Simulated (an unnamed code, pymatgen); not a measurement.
# From a powder pattern to the unit cell

The list is the powder pattern of one crystalline phase, taken with neutrons of λ = 2.52 Å (absorption by B left out). It contains Zr, As and B. Its calculated density is 6.61 g/cm³.

Calculated pattern (pymatgen): kinematic powder neutron diffraction, constant wavelength, bound coherent scattering lengths of natural elements, Lorentz factor 1/(sin² θ cos θ), nuclear scattering alone, isotropic B of 1.08 Å² (Zr), 1.24 Å² (As) and 1.98 Å² (B). In this Laue class inequivalent planes fall at the same angle; a line is named by one strong member, which may differ between radiations. Listed are all lines between 0° and 90°.

| 2θ (°) | I |
| --- | --- |
| 23.672 | 0.7 |
| 48.437 | 0.1 |
| 48.983 | 1.2 |
| 51.080 | 1.2 |
| 58.932 | 100.0 |
| 64.411 | 5.2 |
| 75.951 | 3.3 |
| 78.021 | 2.6 |
| 86.140 | 49.6 |

Q: What are the crystal system, the lattice parameters and the possible space groups?

A cell with hexagonal axes accounts for every line: 1/d² = 4(h² + hk + k²)/(3a²) + l²/c². Least squares over the listed lines gives 4/(3a²) = 0.105306 and 1/c² = 0.002944 Å⁻².

```
2θ (°)  1/d² obs  hkl  1/d² calc
23.672   0.02650  003    0.02650
48.437   0.10600  006    0.10599
48.983   0.10825  101    0.10825
51.080   0.11708  012    0.11708
58.932   0.15241  104    0.15241
64.411   0.17891  015    0.17891
75.951   0.23849  009    0.23849
78.021   0.24957  107    0.24958
86.140   0.29374  018    0.29374
```

Cell: a = 3.5583 Å, c = 18.4293 Å; volume 202.1 Å³.

All indices obey -h+k+l=3n, so the lattice is rhombohedrally centred (R). The space group sets no further condition on zones or rows. Absences alone leave R3, R-3, R32, R3m and R-3m; intensities must choose among them.

The cell's mass is ρV/1.6605 = 805 u, which 3 × Zr2BAs (268.18 u each) matches.

The pattern was computed from this structure, Zr₂BAs, R-3m (no. 166):

| site | atom | x | y | z |
| --- | --- | --- | --- | --- |
| 6c | Zr | 1/3 | 2/3 | 0.9276 |
| 3b | As | 2/3 | 1/3 | 5/6 |
| 3a | B | 0 | 0 | 0 |

The structure is made up (other elements in a known structure type) and was relaxed with DFT (PBEsol) in that symmetry; it need not be stable.

Run times and hardware (Zr2BAs), all on 4 threads of Arm Neoverse V1, shared host:

| program | run | level | atoms | k-mesh | cutoff | wall time |
| --- | --- | --- | --- | --- | --- | --- |
| pymatgen | neutron powder pattern | – | – | – | – | 1.5 s |
| unnamed code | cell relaxation | PBEsol | 4 | 9×9×9 | 420 eV | 19 s |

[Logs are printed without paths, hosts, clocks, repeated set-up lines and the standing remarks that a program may print on its own settings, such as how far it seeks lower states.]

[A formula made up here can match a known compound.]
